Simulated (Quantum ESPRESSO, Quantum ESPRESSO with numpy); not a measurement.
Records of electronic-structure calculations.

```
! title: Band extrema and thermoelectric coefficients of CsCuCl2 (invented, started as alpha-NaFeO2)
! method: DFT PBE, scalar-relativistic, plane waves, GBRV ultrasoft pseudopotentials
! program: Quantum ESPRESSO 7.5 and Quantum ESPRESSO with numpy post-processing
! settings of one run: cutoff 45 Ry, 6×6×6 k-mesh, fixed occupations, SCF threshold 1.00e-11 Ry
! cost: 6 runs, 28 min in all on 4 MPI ranks of Arm Neoverse V1, shared host (the runs of this entry)
! notes: The structure was built from a prototype and need not be the compound’s stable phase. Semilocal functionals usually give gaps that are too small, and light masses that are too light along with them. Spin–orbit coupling is left out, which can shift and split bands of the heavier elements. The structure was built on a prototype and is not known to exist; its stability against other structures was not tested.
! gap: 1.262 eV, indirect
! valence-band maximum: T
! conduction-band minimum: Γ
! electron masses (mₑ): 0.336, 0.336, 0.408
! hole masses along [100], from the top branch down (mₑ): 3.75, 1.13
! hole masses along [001], from the top branch down (mₑ): 6.85, 6.85
! Seebeck coefficient at 300 K, n-type 1e19 cm⁻³ (x, y, z): -178, -178, -176 µV/K
! Seebeck coefficient at 300 K, p-type 1e19 cm⁻³ (x, y, z): 587, 587, 584 µV/K
CELL_PARAMETERS angstrom
2.06460 1.19200 7.23496
-2.06460 1.19200 7.23496
0.00000 -2.38399 7.23496
ATOMIC_POSITIONS crystal
Cs 0.00000 0.00000 0.00000
Cu 0.50000 0.50000 0.50000
Cl 0.22381 0.22381 0.22381
Cl 0.77619 0.77619 0.77619
```

[Launcher and loader lines and one remark on files are left out of these logs.]

[Logs are printed without paths, hosts, clocks, repeated set-up lines and the standing remarks that a program may print on its own settings, such as how far it seeks lower states.]

[Hosts, paths, dates, database ids (printed as entryN), source tags and the programs' standing remarks are cut or masked in the printed files.]
